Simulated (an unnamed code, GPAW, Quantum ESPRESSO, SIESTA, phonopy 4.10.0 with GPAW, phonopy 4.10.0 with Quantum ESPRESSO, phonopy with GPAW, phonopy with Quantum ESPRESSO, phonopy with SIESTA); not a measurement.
**Na3Be (Pm-3m): frozen phonons in the unit cell**

Wanted: relaxed cell and Γ modes of Na3Be (Pm-3m), from more than one program.

Main program and level: Quantum ESPRESSO 7.5; DFT LDA, scalar-relativistic, plane waves, JTH PAW pseudopotentials (first level).

Report form: the programs' logs are mostly left out.

The structure was built from a prototype and need not be the compound's stable phase.

## Step 1: Starting point

Symmetry: Pm-3m, No. 221, cubic system. The conventional cell has a = 4.852 Å, b = 4.852 Å, c = 4.852 Å, α = 90.00°, β = 90.00°, γ = 90.00°. Nearest to Be lie 12 Na at 3.43 Å. Nearest to Na lie 4 Be at 3.43 Å and 8 Na at 3.43 Å. Farther neighbours are not listed.

Structure file:

```cif
data_structure
_symmetry_space_group_name_H-M 'Pm-3m'
_symmetry_Int_Tables_number 221
_cell_length_a 4.8522
_cell_length_b 4.8522
_cell_length_c 4.8522
_cell_angle_alpha 90.000
_cell_angle_beta 90.000
_cell_angle_gamma 90.000
_cell_volume 114.24
loop_
_atom_site_label
_atom_site_type_symbol
_atom_site_symmetry_multiplicity
_atom_site_Wyckoff_symbol
_atom_site_fract_x
_atom_site_fract_y
_atom_site_fract_z
_atom_site_occupancy
Be1 Be 1 a 0.00000 0.00000 0.00000 1
Na1 Na 3 c 0.00000 0.50000 0.50000 1
```

## Step 2: A probe with smearing

A cheap run with smearing and empty bands tells whether the crystal has a gap, which sets the smearing width and the k meshes later on.

This step: DFT LDA, scalar-relativistic, plane waves, PAW; PAW set soft_1 (unnamed code).

input.yaml

```yaml
crystal:
  lattice:
    - [4.85220787, 0.0, 0.0]
    - [0.0, 4.85220787, 0.0]
    - [0.0, 0.0, 4.85220787]
  atoms:
    - { symbol: Be, position: [0.0, 0.0, 0.0] }
    - { symbol: Na, position: [0.0, 0.5, 0.5] }
    - { symbol: Na, position: [0.5, 0.0, 0.5] }
    - { symbol: Na, position: [0.5, 0.5, 0.0] }
kpoints:
  mp_grid: { grid: [4, 4, 4] }
hamiltonian:
  xc: lda
  pseudopotentials: { kind: paw, paw: { folder: soft_1 }, xc_functional: pbe }
scf:
  occupations: { method: gaussian, width: 0.1 }
output:
  forces: true
  stress: true
  eigenvalues: true
```

Command:

```console
dft run input.yaml --threads 4 --pin off --max-ram 9216MiB --backend cpu --events-out ev --progress --plain --runs-dir out
```

Wall time 0.57 s (4 threads of Intel Xeon at 2.70GHz, shared host); peak memory 0.34 GiB.

Numbers from this step:

```
pressure          : -2.010 GPa
volume per atom   : 28.56 Å³
gap on the k-mesh : 0 eV
```

No gap opens on this mesh, so smearing is kept; the start stands at -2.0 GPa.

## Step 3: The level's own cell, Quantum ESPRESSO LDA

A level has its own equilibrium cell, which is sought here; levels that aren't relaxed below take the first one's cell. Plane waves with JTH PAW potentials: the basis doesn't move with the atoms and converges with the cutoff.

This step: DFT LDA, scalar-relativistic, plane waves, JTH PAW pseudopotentials (Quantum ESPRESSO 7.5).

relax.py

```python
import os
import numpy as np
from ase.io import read, write
from ase.calculators.espresso import Espresso, EspressoProfile
from ase.constraints import FixSymmetry
from ase.optimize import BFGS
from ase.filters import FrechetCellFilter

def calculator(label):
    return Espresso(profile=EspressoProfile(command='mpirun -n 4 pw.x -nk 4', pseudo_dir=os.path.abspath('pseudo')), directory=label,
                    pseudopotentials={'Be': 'Be.upf', 'Na': 'Na.upf'}, kpts=(10, 10, 10),
                    input_data=dict(ecutwfc=68.0, ecutrho=340.0, occupations='smearing', smearing='fd', degauss=0.00735, conv_thr=1e-10,
                                    mixing_beta=0.7, electron_maxstep=200, tprnfor=True, tstress=True, disk_io='none'))

atoms = read('POSCAR')
atoms.set_constraint(FixSymmetry(atoms, symprec=1e-3))
atoms.calc = calculator('relax')
opt = BFGS(FrechetCellFilter(atoms), trajectory='relax.traj')
if not opt.run(fmax=0.002, steps=80):
    raise RuntimeError('relaxation not converged')
print('cell', atoms.cell.cellpar().round(4), 'volume per atom', round(atoms.get_volume() / len(atoms), 4))
```

POSCAR

```
Be Na
 1.0000000000000000
     4.8522078700000000    0.0000000000000000    0.0000000000000000
     0.0000000000000000    4.8522078700000000    0.0000000000000000
     0.0000000000000000    0.0000000000000000    4.8522078700000000
 Be  Na 
   1   3
Direct
  0.0000000000000000  0.0000000000000000  0.0000000000000000
  0.0000000000000000  0.4999999999999999  0.4999999999999999
  0.4999999999999999  0.0000000000000000  0.4999999999999999
  0.4999999999999999  0.4999999999999999  0.0000000000000000
```

Command:

```console
python relax.py
```

The steps of the relaxation:

```
step  energy less that of the first step (eV)  volume (Å³)
   1                                   0.0000       114.24
   2                                  -0.0057       113.78
   3                                  -0.1319        97.93
   4                                  -0.1336        94.93
   5                                  -0.1340        95.42
```

```
conventional cell, symmetrised  before  after   change
                         a (Å)   4.852  4.570   -5.8 %
                         b (Å)   4.852  4.570   -5.8 %
                         c (Å)   4.852  4.570   -5.8 %
              volume (Å³/atom)   28.56  23.85  -16.5 %
```

Final coordinates:

```cif
data_structure
_symmetry_space_group_name_H-M 'P 1'
_symmetry_Int_Tables_number 1
_cell_length_a 4.5696
_cell_length_b 4.5696
_cell_length_c 4.5696
_cell_angle_alpha 90.000
_cell_angle_beta 90.000
_cell_angle_gamma 90.000
_cell_volume 95.42
loop_
_atom_site_label
_atom_site_type_symbol
_atom_site_fract_x
_atom_site_fract_y
_atom_site_fract_z
_atom_site_occupancy
Be1 Be 0.00000 0.00000 0.00000 1
Na2 Na 0.00000 0.50000 0.50000 1
Na3 Na 0.50000 0.00000 0.50000 1
Na4 Na 0.50000 0.50000 0.00000 1
```

Worked out from the results:

```
volume per atom : 23.85 Å³
```

The cutoff is raised for this step, since the stress converges more slowly than the forces and a low one would shrink the cell.

## Step 4: Displaced cells, Quantum ESPRESSO LDA (own cell)

At the zone centre all cells move alike, so single atoms of the unit cell are moved, by 0.03 Å along the few directions that symmetry leaves unlike.

forces.py

```python
import os
import numpy as np
from ase.io import read, write
from ase.calculators.espresso import Espresso, EspressoProfile
from glob import glob

def calculator(label):
    return Espresso(profile=EspressoProfile(command='mpirun -n 4 pw.x -nk 4', pseudo_dir=os.path.abspath('pseudo')), directory=label,
                    pseudopotentials={'Be': 'Be.upf', 'Na': 'Na.upf'}, kpts=(10, 10, 10),
                    input_data=dict(ecutwfc=50.0, ecutrho=250.0, occupations='smearing', smearing='fd', degauss=0.00735, conv_thr=1e-10,
                                    mixing_beta=0.7, electron_maxstep=200, tprnfor=True, tstress=False, disk_io='none'))

forces = []
for name in sorted(glob('POSCAR-*')):
    atoms = read(name, format='vasp')
    atoms.calc = calculator(name.replace('POSCAR', 'disp'))
    forces.append(atoms.get_forces())
    print(name, 'energy', round(atoms.get_potential_energy(), 6), 'eV  largest force', round(float(abs(forces[-1]).max()), 5), 'eV/A', flush=True)
np.save('forces.npy', np.array(forces))
```

POSCAR

```
Be Na
 1.0000000000000000
     4.5695550999999979    0.0000000000000000    0.0000000000000000
     0.0000000000000000    4.5695550999999979    0.0000000000000000
     0.0000000000000000    0.0000000000000000    4.5695550999999979
 Be  Na 
   1   3
Direct
  0.0000000000000000  0.0000000000000000  0.0000000000000000
  0.0000000000000000  0.5000000000000000  0.5000000000000000
  0.5000000000000000  0.0000000000000000  0.5000000000000000
  0.5000000000000000  0.5000000000000000  0.0000000000000000
```

displace.py

```python
import phonopy
from phonopy.interface.calculator import read_crystal_structure, write_supercells_with_displacements

cell, info = read_crystal_structure('POSCAR', interface_mode='vasp')
ph = phonopy.Phonopy(cell, supercell_matrix=[1, 1, 1], primitive_matrix='P')
ph.generate_displacements(distance=0.03)
write_supercells_with_displacements('vasp', ph.supercell, ph.supercells_with_displacements)
ph.save('phonopy_disp.yaml')
print(len(ph.supercells_with_displacements), 'displaced supercells of', len(ph.supercell), 'atoms')
```

Command:

```console
python displace.py
python forces.py
```

The largest force components lie between 0.029 and 0.045 eV/Å. The forces are taken at 50 Ry, well under the cutoff of the relaxation, so they carry a larger basis error.

## Step 5: From forces to phonons, Quantum ESPRESSO LDA (own cell)

Forces over shifts give the constants, symmetry fills in the rest, and the drift of the forces is removed so that the acoustic modes vanish at Γ.

phonons.py

```python
import numpy as np
import phonopy

ph = phonopy.load('phonopy_disp.yaml', produce_fc=False, is_nac=False)
f = np.load('forces.npy')
ph.forces = f - f.mean(axis=1, keepdims=True)
ph.produce_force_constants()
ph.symmetrize_force_constants()
ph.run_qpoints([[0, 0, 0]])
print('THz', np.round(ph.qpoints.frequencies[0], 3))
ph.set_irreps([0, 0, 0], degeneracy_tolerance=0.05)
ph.show_irreps()
```

Command:

```console
python phonons.py
```

Numbers from this step:

```
highest optical zone-centre mode (no LO-TO term) : 195.0 cm⁻¹
lowest optical zone-centre mode                  : 105.0 cm⁻¹
```

No LO-TO term; unit eigenvectors of the mass-weighted matrix. The modes at Γ (shares of kinetic energy by element, %):

```
mode  frequency (cm⁻¹)  symmetry  Be %  Na %
   1               0.0       T1u    12    88
   2               0.0       T1u    12    88
   3               0.0       T1u    12    88
   4             105.0       T2u     0   100
   5             105.0       T2u     0   100
   6             105.0       T2u     0   100
   7             177.8       T1u    77    23
   8             177.8       T1u    77    23
   9             177.8       T1u    77    23
  10             195.0       T1u    12    88
  11             195.0       T1u    12    88
  12             195.0       T1u    12    88
```

Displacements in mode 5 (105.0 cm⁻¹), the largest set to 1:
```
Be1  0.00  0.00  0.00
Na2  0.00  0.18 -0.05
Na3  1.00  0.00  0.05
Na4 -1.00 -0.18  0.00
```

Displacements in mode 11 (195.0 cm⁻¹), the largest set to 1:
```
Be1  0.79  0.00  0.00
Na2  1.00  0.00  0.00
Na3 -0.65  0.00  0.00
Na4 -0.65  0.00  0.00
```

The lowest optical mode at Γ lies at 105 cm⁻¹.

## Step 6: Relaxing the cell, GPAW LDA

A level has its own equilibrium cell, which is sought here; levels that aren't relaxed below take the first one's cell. Plane waves don't move with the atoms and converge with the cutoff; the PAW setups add fixed atomic parts.

This step: DFT LDA, scalar-relativistic, plane waves, GPAW PAW setups (GPAW 26.7.0).

relax.py

```python
import os
import numpy as np
from ase.io import read, write
from gpaw import GPAW, PW, FermiDirac
from ase.constraints import FixSymmetry
from ase.optimize import BFGS
from ase.filters import FrechetCellFilter

def calculator(label):
    return GPAW(mode=PW(850), xc='LDA', kpts={'size': (10, 10, 10), 'gamma': True}, occupations=FermiDirac(0.1),
                convergence={'forces': 1e-4, 'density': 1e-7}, maxiter=200, txt=label + '.txt')

atoms = read('POSCAR')
atoms.set_constraint(FixSymmetry(atoms, symprec=1e-3))
atoms.calc = calculator('relax')
opt = BFGS(FrechetCellFilter(atoms), trajectory='relax.traj')
if not opt.run(fmax=0.002, steps=80):
    raise RuntimeError('relaxation not converged')
print('cell', atoms.cell.cellpar().round(4), 'volume per atom', round(atoms.get_volume() / len(atoms), 4))
```

POSCAR is that of step 4.

Command:

```console
mpirun -n 4 gpaw python relax.py
```

Relaxation path:

```
step  energy less that of the first step (eV)  volume (Å³)
   1                                   0.0000        95.42
   2                                   0.0000        95.43
   3                                  -0.0001        95.75
```

```
conventional cell, symmetrised  before  after  change
                         a (Å)   4.570  4.575  +0.1 %
                         b (Å)   4.570  4.575  +0.1 %
                         c (Å)   4.570  4.575  +0.1 %
              volume (Å³/atom)   23.85  23.94  +0.3 %
```

The relaxed structure:

```cif
data_structure
_symmetry_space_group_name_H-M 'P 1'
_symmetry_Int_Tables_number 1
_cell_length_a 4.5749
_cell_length_b 4.5749
_cell_length_c 4.5749
_cell_angle_alpha 90.000
_cell_angle_beta 90.000
_cell_angle_gamma 90.000
_cell_volume 95.75
loop_
_atom_site_label
_atom_site_type_symbol
_atom_site_fract_x
_atom_site_fract_y
_atom_site_fract_z
_atom_site_occupancy
Be1 Be 0.00000 0.00000 0.00000 1
Na2 Na 0.00000 0.50000 0.50000 1
Na3 Na 0.50000 0.00000 0.50000 1
Na4 Na 0.50000 0.50000 0.00000 1
```

Numbers from this step:

```
volume per atom : 23.94 Å³
```

Its volume is 0.3 % above that of the first level. The cutoff is raised for this step, since the stress converges more slowly than the forces and a low one would shrink the cell.

## Step 7: Displaced cells, GPAW LDA (own cell)

forces.py

```python
import os
import numpy as np
from ase.io import read, write
from gpaw import GPAW, PW, FermiDirac
from glob import glob
from ase.parallel import parprint, world

def calculator(label):
    return GPAW(mode=PW(650), xc='LDA', kpts={'size': (10, 10, 10), 'gamma': True}, occupations=FermiDirac(0.1),
                convergence={'forces': 1e-4, 'density': 1e-7}, maxiter=200, txt=label + '.txt')

forces = []
for name in sorted(glob('POSCAR-*')):
    atoms = read(name, format='vasp')
    atoms.calc = calculator(name.replace('POSCAR', 'disp'))
    forces.append(atoms.get_forces())
    parprint(name, 'energy', round(atoms.get_potential_energy(), 6), 'eV  largest force', round(float(abs(forces[-1]).max()), 5), 'eV/A', flush=True)
if world.rank == 0:
    np.save('forces.npy', np.array(forces))
```

POSCAR

```
Be Na
 1.0000000000000000
     4.5748688999999976    0.0000000000000000    0.0000000000000000
     0.0000000000000000    4.5748688999999976    0.0000000000000000
     0.0000000000000000    0.0000000000000000    4.5748688999999976
 Be  Na 
   1   3
Direct
  0.0000000000000000  0.0000000000000000  0.0000000000000000
  0.0000000000000000  0.5000000000000000  0.5000000000000000
  0.5000000000000000  0.0000000000000000  0.5000000000000000
  0.5000000000000000  0.5000000000000000  0.0000000000000000
```

displace.py is that of step 4.

Command:

```console
python displace.py
mpirun -n 4 gpaw python forces.py
```

Numbers from this step:

```yaml
net_force_left_over_by_displaced_cell: 0, 0 eV/Å
```

The largest force components lie between 0.028 and 0.045 eV/Å. The forces are taken at 650 eV, well under the cutoff of the relaxation, so they carry a larger basis error.

## Step 8: From forces to phonons, GPAW LDA (own cell)

phonons.py is that of step 5.

Command:

```console
python phonons.py
```

Worked out from the results:

| Quantity | Value |
| --- | --- |
| highest optical zone-centre mode (no LO-TO term) | 193.9 cm⁻¹ |
| lowest optical zone-centre mode | 104.7 cm⁻¹ |

No LO-TO term; unit eigenvectors of the mass-weighted matrix. Modes at Γ, with each element's share of the kinetic energy:

```
mode  frequency (cm⁻¹)  symmetry  Be %  Na %
   1               0.0       T1u    12    88
   2               0.0       T1u    12    88
   3               0.0       T1u    12    88
   4             104.7       T2u     0   100
   5             104.7       T2u     0   100
   6             104.7       T2u     0   100
   7             176.5       T1u    79    21
   8             176.5       T1u    79    21
   9             176.5       T1u    79    21
  10             193.9       T1u    10    90
  11             193.9       T1u    10    90
  12             193.9       T1u    10    90
```

The highest optical mode goes from 195.0 cm⁻¹ in the first level to 193.9 cm⁻¹, in a cell 0.3 % larger.

## Step 9: Side by side: Quantum ESPRESSO LDA JTH PAW 50 (own cell) and GPAW LDA 650 (own cell)

Modes are matched by rank at each shared wavevector, so modes of unlike symmetry can be paired where their order differs.

Worked out from the results:

```
root-mean-square difference : 0.99 cm⁻¹
largest difference          : 1.29 cm⁻¹
```

Mode numbers are those of the first run; the acoustic modes at Γ are left out. Frequencies side by side, by row:

```
q (reciprocal lattice)  mode  Quantum ESPRESSO LDA JTH PAW 50 (own cell) (cm⁻¹)  GPAW LDA 650 (own cell) (cm⁻¹)
                 0 0 0     4                                                105                           104.7
                 0 0 0     5                                                105                           104.7
                 0 0 0     6                                                105                           104.7
                 0 0 0     7                                              177.8                           176.5
                 0 0 0     8                                              177.8                           176.5
                 0 0 0     9                                              177.8                           176.5
                 0 0 0    10                                                195                           193.9
                 0 0 0    11                                                195                           193.9
                 0 0 0    12                                                195                           193.9
```

The largest difference on the solved modes is 1.29 cm⁻¹, 0.66 % of the first level's highest frequency.

(Part 1 of 2 ends here.)

[Host names and launcher messages were left out of these logs when they were recorded.]

[Logs are printed without paths, hosts, clocks, repeated set-up lines and the standing remarks that a program may print on its own settings, such as how far it seeks lower states.]

[Hosts, paths, dates, database ids (printed as entryN), source tags and the programs' standing remarks are cut or masked in the printed files.]
